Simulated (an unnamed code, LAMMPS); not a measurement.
# Molecular dynamics of a frame of liquid Al2O3 from 2500 K, run at 600 K (95 atoms), part 3 of 3

How do the atoms of a frame of liquid Al2O3 from 2500 K, run at 600 K (95 atoms) move, and what local order do they keep?

unnamed code; Kohn-Sham DFT, PBE, PAW (set soft_2), plane waves.

The cell: 38 Al and 57 O. The starting topology of bonds comes from the classical model. The cell was made at 2500 K but the dynamics is set to 600 K: the trajectory isn't one at 2500 K. Sampling is at Γ alone, for a cell whose shortest periodic width is 10 Å.

So far, density (g/cm³): step 5 (structure statistics late in the run) 2.81.

### 6. Single point at the last frame

The last frame is solved once more, with the analyses that the dynamics left out.

Contents of input.yaml:

```yaml
crystal:
  lattice:
    - [10.4611, 0.0, 0.0]
    - [0.0, 10.4611, 0.0]
    - [0.0, 0.0, 10.4611]
  atoms:
    - { symbol: Al, position: [0.83825, 0.08923, 0.3371] }
    - { symbol: Al, position: [0.59832, 0.75255, 0.64936] }
    - { symbol: Al, position: [0.50581, 0.53059, 0.48151] }
    - { symbol: Al, position: [0.05338, 0.336, 0.30817] }
    - { symbol: Al, position: [0.35493, 0.79227, 0.50037] }
    - { symbol: Al, position: [0.78836, 0.98081, 0.61355] }
    - { symbol: Al, position: [0.06598, 0.4857, 0.61995] }
    - { symbol: Al, position: [0.98862, 0.59829, 0.28211] }
    - { symbol: Al, position: [0.94151, 0.05801, 0.83606] }
    - { symbol: Al, position: [0.56363, 0.45829, 0.76278] }
    - { symbol: Al, position: [0.04105, 0.19723, 0.54233] }
    - { symbol: Al, position: [0.65316, 0.97206, 0.86982] }
    - { symbol: Al, position: [0.09769, 0.94215, 0.47987] }
    - { symbol: Al, position: [0.51049, 0.03117, 0.62489] }
    - { symbol: Al, position: [0.51593, 0.23818, 0.98955] }
    - { symbol: Al, position: [0.15076, 0.88854, 0.99108] }
    - { symbol: Al, position: [0.6755, 0.32405, 0.40065] }
    - { symbol: Al, position: [0.85371, 0.53186, 0.81797] }
    - { symbol: Al, position: [0.81562, 0.30462, 0.66728] }
    - { symbol: Al, position: [0.78683, 0.16601, 0.06139] }
    - { symbol: Al, position: [0.73702, 0.65998, 0.2915] }
    - { symbol: Al, position: [0.40683, 0.3293, 0.26084] }
    - { symbol: Al, position: [0.86874, 0.72379, 0.56406] }
    - { symbol: Al, position: [0.21186, 0.55979, 0.38258] }
    - { symbol: Al, position: [0.37594, 0.87671, 0.79539] }
    - { symbol: Al, position: [0.30406, 0.58421, 0.66328] }
    - { symbol: Al, position: [0.34769, 0.03886, 0.16033] }
    - { symbol: Al, position: [0.26193, 0.10514, 0.86856] }
    - { symbol: Al, position: [0.66353, 0.43655, 0.14018] }
    - { symbol: Al, position: [0.95087, 0.34712, 0.05017] }
    - { symbol: Al, position: [0.03785, 0.07486, 0.19371] }
    - { symbol: Al, position: [0.28486, 0.40998, 0.87338] }
    - { symbol: Al, position: [0.57716, 0.99285, 0.36962] }
    - { symbol: Al, position: [0.94905, 0.65774, 0.0164] }
    - { symbol: Al, position: [0.28718, 0.12702, 0.43683] }
    - { symbol: Al, position: [0.51776, 0.81234, 0.15525] }
    - { symbol: Al, position: [0.65385, 0.68636, 0.94495] }
    - { symbol: Al, position: [0.28024, 0.6057, 0.14223] }
    - { symbol: O, position: [0.17315, 0.9981, 0.13577] }
    - { symbol: O, position: [0.21794, 0.25836, 0.85008] }
    - { symbol: O, position: [0.07228, 0.75192, 0.00433] }
    - { symbol: O, position: [0.68235, 0.18009, 0.30322] }
    - { symbol: O, position: [0.58933, 0.61931, 0.80342] }
    - { symbol: O, position: [0.99554, 0.00974, 0.36187] }
    - { symbol: O, position: [0.36645, 0.03636, 0.73793] }
    - { symbol: O, position: [0.38888, 0.12842, 0.01615] }
    - { symbol: O, position: [0.15055, 0.65245, 0.25892] }
    - { symbol: O, position: [0.61094, 0.57656, 0.06891] }
    - { symbol: O, position: [0.18013, 0.2632, 0.41439] }
    - { symbol: O, position: [0.16296, 0.07183, 0.56569] }
    - { symbol: O, position: [0.70467, 0.33785, 0.55931] }
    - { symbol: O, position: [0.7413, 0.98726, 0.44974] }
    - { symbol: O, position: [0.50843, 0.86964, 0.51947] }
    - { symbol: O, position: [0.96068, 0.49198, 0.94552] }
    - { symbol: O, position: [0.47352, 0.36742, 0.87138] }
    - { symbol: O, position: [0.50145, 0.97287, 0.22199] }
    - { symbol: O, position: [0.29695, 0.91809, 0.94347] }
    - { symbol: O, position: [0.63824, 0.12892, 0.96964] }
    - { symbol: O, position: [0.44949, 0.08704, 0.4811] }
    - { symbol: O, position: [0.85055, 0.0686, 0.16682] }
    - { symbol: O, position: [0.38074, 0.73983, 0.13683] }
    - { symbol: O, position: [0.62347, 0.63984, 0.52807] }
    - { symbol: O, position: [0.74531, 0.40079, 0.7912] }
    - { symbol: O, position: [0.97063, 0.86523, 0.58401] }
    - { symbol: O, position: [0.27854, 0.52136, 0.99448] }
    - { symbol: O, position: [0.65403, 0.06639, 0.69801] }
    - { symbol: O, position: [0.77874, 0.32505, 0.10844] }
    - { symbol: O, position: [0.92125, 0.24117, 0.41153] }
    - { symbol: O, position: [0.81994, 0.6738, 0.90023] }
    - { symbol: O, position: [0.50717, 0.38211, 0.40514] }
    - { symbol: O, position: [0.98615, 0.32874, 0.63607] }
    - { symbol: O, position: [0.30059, 0.46321, 0.2582] }
    - { symbol: O, position: [0.91779, 0.19592, 0.95325] }
    - { symbol: O, position: [0.24888, 0.89199, 0.418] }
    - { symbol: O, position: [0.05926, 0.236, 0.16819] }
    - { symbol: O, position: [0.05213, 0.47094, 0.41653] }
    - { symbol: O, position: [0.75322, 0.81892, 0.65315] }
    - { symbol: O, position: [0.52544, 0.32476, 0.13885] }
    [... 11 atom lines left out ...]
    - { symbol: O, position: [0.3519, 0.15659, 0.276] }
    - { symbol: O, position: [0.37203, 0.64172, 0.42814] }
    - { symbol: O, position: [0.81981, 0.95727, 0.88522] }
    - { symbol: O, position: [0.99878, 0.44627, 0.17912] }
    - { symbol: O, position: [0.63414, 0.78864, 0.27531] }
    - { symbol: O, position: [0.18785, 0.50288, 0.76522] }
kpoints:
  mp_grid: { grid: [1, 1, 1] }
hamiltonian:
  xc: pbe
scf:
  occupations: { method: fermi_dirac, width: 0.025 }
output:
  forces: true
  stress: true
  populations: true
  dos:
    method: { smearing: { sigma: 0.08 } }
    de: 0.1
    projected: { site_lists: { Al: [Al], O: [O] } }
  eigenvalues: true
  write_density: true
  write_potential: true
  volumetric_format: npy
  elf: true
```

Command:

```sh
$ dft run input.yaml --threads 4 --pin off --max-ram 8192MiB --backend cpu --events-out ev --progress --plain --runs-dir out
```

Numbers of over 12 decimals in the logs are rounded to 6 here.

Output:

```text
[...]
Crystal: 95 atoms, lattice volume = 1144.806 Å³
Basis set: ecut = 420 eV, 22335 PW (Γ), exchange–correlation on 144×144×144 points (8 copies of the dense FFT grid, shifted against one another)
Bands: 323, of which v1, the nominal top of the filled ones, is band 228 counted from 1 (227 counted from 0)
Symmetry: 1 space group operations
[...]
k-points: 1
[...]
SCF iter   1: F=—  HF=-52882.853015 eV  |F-HF|=—  |Δ(HF+E_count)|=         —  Δρ=2.62e-3  dr2=9.95e-2  ethr=1.77e-3  ⟨swp⟩=6.0  Hψ=1450  notcnv=0  defer=38
[...]
SCF iter   9: F=-52882.848594 eV  HF=-52882.848593 eV  |F-HF|=3.91e-8  |Δ(HF+E_count)|=   1.69e-7  Δρ=1.65e-6  dr2=4.05e-8  ethr=2.19e-11  ⟨swp⟩=16.0  Hψ=2686  notcnv=0
SCF 1 converged in 9 iterations: F = -52882.848594 eV  dr2 = 4.05e-8
[...]
SCF converged after 9 iterations
Free energy (F): -52882.848594 eV
[...]
Internal energy: -52882.848594 eV  (E = F + TS)
E sigma→0 (E₀):  -52882.848594 eV
Fermi energy:    5.888615 eV
[...]
--- Forces (eV/Å), atoms counted from 1 ---
  atom   1  Al    -1.39440593     1.43899374     1.28594571
  atom   2  Al    -0.20882207     0.06898587     0.75012115
  atom   3  Al    -0.60055595     0.96006948     0.01460024
  atom   4  Al    -0.69828988    -0.56317129     0.15736869
  atom   5  Al     0.07878920     0.81723885    -0.29234074
  atom   6  Al     1.37837713     0.40934826     0.68583220
  atom   7  Al    -0.83572721     0.75246436    -0.01710009
  atom   8  Al    -0.35811260    -1.29736013    -0.28175180
  atom   9  Al    -0.20877519     1.72109762     1.24151321
  atom  10  Al     1.15629770    -0.11310484     0.55600822
  atom  11  Al    -0.41142259     0.86140578    -0.68193760
  atom  12  Al     0.76286968     0.29127496     1.72870332
  atom  13  Al    -1.64149395    -2.18307618     0.86083855
  atom  14  Al    -2.24011183    -0.84971241     0.88519674
[...]
atom  94  O      0.36270697    -0.76742582     0.87934925
  atom  95  O      1.01914038    -0.29524199    -2.03813832
  max |Σ_I F_I| component: 5.22e-5 eV/Å
--- Stress (GPa, compression-positive) ---
       -2.455482       0.056540       1.097758
        0.056542      -2.138805       0.108519
        1.097768       0.108523      -2.013162
  P = ⅓ Tr σ = -2.2025 GPa (-22.025 kbar)
--- Band table (eV) ---
[...]
--- Löwdin populations: 95 sites ---
  site symbol       q [e]
     0     Al      1.7115
     1     Al      1.7054
     2     Al      1.6593
[...]
94      O      6.7876
  spilling = 0.008648 (of n_electrons = 456.000000)
```

The job ended after 16 s (4 threads of Arm Neoverse V1, shared host; peak memory 1.3 GiB; 62 s of CPU time).

The run gave:

| Item | Value |
| --- | --- |
| free energy | -52882.8486 eV |
| free energy per atom | -556.6616 eV/atom |
| SCF cycles | 9 |
| pressure | -2.202 GPa |
| r.m.s. force component | 1.045 eV/Å |
| longest force | 4.82 eV/Å |
| Fermi energy | 5.889 eV |
| gap (highest filled to lowest empty level) | 2.475 eV |
| spilling of the projection | 0.008648 |

Neighbours are counted within 2.49 Å (O-Al), the cutoffs taken from the dynamics.

Length of the force by element and coordination:

```csv
element,coordination,atoms,mean length of the force (eV/Å),spread,least,most
Al,all,38,1.69,0.780,0.174,3.75
Al,4,25,1.80,0.851,0.174,3.75
Al,5,12,1.53,0.564,0.782,2.55
Al,6,1,0.919,0,0.919,0.919
O,all,57,1.53,0.896,0.360,4.82
O,2,9,1.34,0.566,0.890,2.83
O,3,44,1.55,0.960,0.360,4.82
O,4,4,1.71,0.677,1.04,2.84
```

Löwdin charges by element and coordination (they lack the spilled electrons, 0.042 e an atom on average):

```csv
element,coordination,atoms,mean charge (e),spread,least,most
Al,all,38,1.34,0.0326,1.28,1.41
Al,4,25,1.36,0.0266,1.31,1.41
Al,5,12,1.31,0.023,1.28,1.35
Al,6,1,1.34,0,1.34,1.34
O,all,57,-0.827,0.0223,-0.876,-0.761
O,2,9,-0.856,0.0205,-0.876,-0.818
O,3,44,-0.825,0.0138,-0.848,-0.788
O,4,4,-0.784,0.0187,-0.813,-0.761
```

Density of states as counts of states in windows of 1 eV (from the Fermi level), total and the larger projections:

```csv
from (eV),to (eV),total,O p,Al p,Al s
-14,-9,0.0,0.0,0.0,0.0
-9,-8,12.3,9.0,0.9,2.1
-8,-7,33.4,25.0,2.8,4.7
-7,-6,44.8,34.8,5.6,3.0
-6,-5,55.5,45.8,6.7,1.5
-5,-4,63.9,56.3,5.3,0.8
-4,-3,64.9,60.1,2.9,0.4
-3,-2,53.7,51.0,1.5,0.2
-2,-1,13.4,12.8,0.4,0.0
-1,1,0.0,0.0,0.0,0.0
1,2,2.0,0.1,0.1,1.2
2,3,2.0,0.4,0.6,0.6
3,4,13.7,2.5,5.4,3.0
4,5,23.0,3.9,10.2,4.7
```

The curve was stored every 0.10 eV, coarse against its broadening of 0.08 eV, so these counts are rough.

Between -21 and -14 eV lie 114 more states.

The levels nearest the highest filled one (over half full), pooled over k-points and spins:

```csv
level less the highest filled one (eV),occupation
-0.679,2
-0.623,2
-0.561,2
-0.456,2
-0.169,2
0,2
2.47,0
4.15,0
4.40,0
4.48,0
4.68,0
4.78,0
```

Electrostatic potential energy in the ab plane at fractional z = 0.155, with atoms of Al and O within 0.2 Å of it. With pseudopotentials it is smooth inside the atoms' cores, unlike the true potential.

Ten even steps from '0' (-31 eV) to '9' (11 eV), each cell a mean:
```
77861037644577679999999999998
88998789877788778999999999999
99999999999886556899999999999
99999999999975565689999999999
99999999997565776589999999999
99999999971015555689999999999
99999988860027767899999964589
99999875555589999999999810068
88999755655899999999999820168
88999746755799999999999987888
99999854556899999988889999999
68999987778999999765678999997
04999999999999998556557999971
03999999999999997567657999960
58999999998888756645567899886
89999999988776100676762389878
86689999988776101799873389888
40059999998888757999988889888
30049999999999999999988888999
74489999999999999999877778998
55679999877789999999887656887
45468998545568999999988300475
45454467467558999999998300375
54540016456557889999999855886
```
Columns run along a (10.5 Å; values clipped at the 3rd and 97th percentile), rows up along b (10.5 Å). Atoms in or near the plane, at fractional coordinates: Al at (0.35, 0.04), Al at (0.66, 0.44), Al at (0.52, 0.81), Al at (0.28, 0.61), O at (0.85, 0.07), O at (0.38, 0.74), O at (0.06, 0.24), O at (0.53, 0.32), O at (0.87, 0.67).

Valence density in the ab plane at fractional z = 0.155, with atoms of Al and O within 0.2 Å of it. It is the smooth field of the valence electrons, not physical close to the nuclei.

Values in e/Å³, 13 rows by 16 columns, each cell a mean:
```
0.1 0.4 2.2 1.8 0.3 0.1 0.2 0.6 0.8 0.2 0.0 0.0 0.0 0.1 0.1 0.0
0.0 0.0 0.1 0.1 0.1 0.1 0.1 0.2 0.2 0.1 0.1 0.0 0.0 0.0 0.0 0.0
0.0 0.0 0.0 0.0 0.1 1.0 1.9 0.5 0.1 0.2 0.1 0.1 0.0 0.1 0.1 0.0
0.1 0.1 0.1 0.1 0.3 2.4 4.2 0.8 0.1 0.1 0.1 0.1 0.2 1.3 1.8 0.3
0.1 0.1 0.2 0.2 0.1 0.4 0.5 0.1 0.1 0.2 0.2 0.1 0.3 2.7 3.8 0.6
0.2 0.1 0.1 0.1 0.1 0.1 0.1 0.0 0.1 0.4 0.4 0.1 0.1 0.3 0.4 0.2
2.2 0.3 0.0 0.1 0.2 0.2 0.1 0.0 0.1 0.2 0.2 0.1 0.1 0.0 0.2 1.6
2.9 0.4 0.0 0.0 0.1 0.1 0.1 0.2 0.6 0.4 0.1 0.2 0.4 0.2 0.3 2.2
0.5 0.3 0.1 0.0 0.0 0.0 0.2 1.4 4.9 1.7 0.2 0.7 2.3 0.9 0.2 0.3
3.0 3.7 0.4 0.0 0.0 0.0 0.1 0.5 1.6 0.6 0.1 0.3 0.8 0.4 0.1 0.3
1.7 2.1 0.3 0.0 0.1 0.1 0.1 0.1 0.1 0.0 0.0 0.1 0.2 0.3 0.2 0.2
0.2 0.2 0.3 0.2 0.1 0.1 0.1 0.1 0.0 0.0 0.0 0.1 0.6 3.5 1.9 0.3
0.1 0.6 3.2 2.5 0.4 0.1 0.1 0.4 0.4 0.1 0.0 0.0 0.5 3.2 1.8 0.3
```
Columns run along a (10.5 Å), rows up along b (10.5 Å). Atoms in or near the plane, at fractional coordinates: Al at (0.35, 0.04), Al at (0.66, 0.44), Al at (0.52, 0.81), Al at (0.28, 0.61), O at (0.85, 0.07), O at (0.38, 0.74), O at (0.06, 0.24), O at (0.53, 0.32), O at (0.87, 0.67).

Mean Löwdin charges: Al +1.34, O -0.83 e (they miss 0.86 % of the electrons, so they add up to more than the cell's charge). The largest share in the top eV of filled states is O p (96 % of the projected weight), and in the lowest eV of empty states Al s (62 % of the projected weight).

Local excerpt of 10 atoms (numbers count through the whole input) about O62, which has 2 bonded neighbours where the commonest count for O is 3; x, y, z are measured from there.

```csv
atom,x,y,z,distance (Å),bonds,Löwdin charge (e),Fx,Fy,Fz (eV/Å)
O62,0.00,0.00,0.00,0.00,2,-0.84,0.24,-1.06,-0.27
Al3,-1.23,-1.14,-0.49,1.75,4,1.34,-0.60,0.96,0.01
Al2,-0.26,1.18,1.27,1.75,5,1.29,-0.21,0.07,0.75
O77,1.36,1.87,1.31,2.66,3,-0.83,-0.33,-0.96,-0.51
O53,-1.20,2.40,-0.09,2.69,4,-0.78,0.56,0.31,1.31
Al23,2.57,0.88,0.38,2.74,4,1.38,1.67,0.02,1.12
O82,-1.90,-1.58,1.19,2.75,3,-0.83,0.15,-0.14,-0.47
Al21,1.19,0.21,-2.47,2.75,4,1.33,1.53,-0.09,-0.21
O91,-2.63,0.02,-1.05,2.83,3,-0.80,0.96,-1.45,0.39
O43,-0.36,-0.21,2.88,2.91,3,-0.84,-0.02,0.77,-1.53
```

The column of bonds counts only the pairs O-Al within 2.49 Å; other neighbours, such as metal atoms beside each other in a compound, aren't counted, and periodic images can show an atom twice.

### 7. Summary of results

```yaml
mean_temperature_second_half: 713.8 K
temperature_swing_second_half: 50.6 K
free_energy_per_atom: -556.6616 eV/atom
pressure: -2.202 GPa
r_m_s_force_component: 1.045 eV/Å
spacing_of_highest_filled_and_lowest_empty_level: 2.475 eV
wall_time_of_the_3_dft_runs: 44 min
```

**Reading.** Over the second half of 400 fs the temperature averages 714 K with swings of 51 K r.m.s. The mean temperature of 714 K lies well off the 600 K of the input, so the thermostat hasn't yet brought the run to equilibrium. The count of bonds goes from 159 in the first frame to 166 in the last, by one set of cutoffs: 6 pairs passed out of them and 13 came within. The run spans 0.40 ps, too short for its means to be equilibrium values. Counting bonds as in the table, 66 % of Al atoms have 4 and 77 % of O atoms have 3 bonded neighbours. 16 % of the oxygens bridge two formers (Al) and 0 % are non-bridging; 77 % join three; 7 % join four.

The highest filled and lowest empty levels differ by 2.47 eV (at Γ alone); a semilocal functional tends to put such gaps too low. In a disordered cell it changes from sample to sample and from frame to frame.

Caveats: The network of bonds at the start is that of the classical potential that made the cell; in DFT 6 of its 159 bonded pairs passed out of the cutoffs and 13 came within them. The pressure of -2.2 GPa is that of one thermal frame at a volume set beforehand, without the kinetic term.

[Logs are printed without paths, hosts, clocks, repeated set-up lines and the standing remarks that a program may print on its own settings, such as how far it seeks lower states.]

[Hosts, paths, dates, database ids (printed as entryN), source tags and the programs' standing remarks are cut or masked in the printed files.]
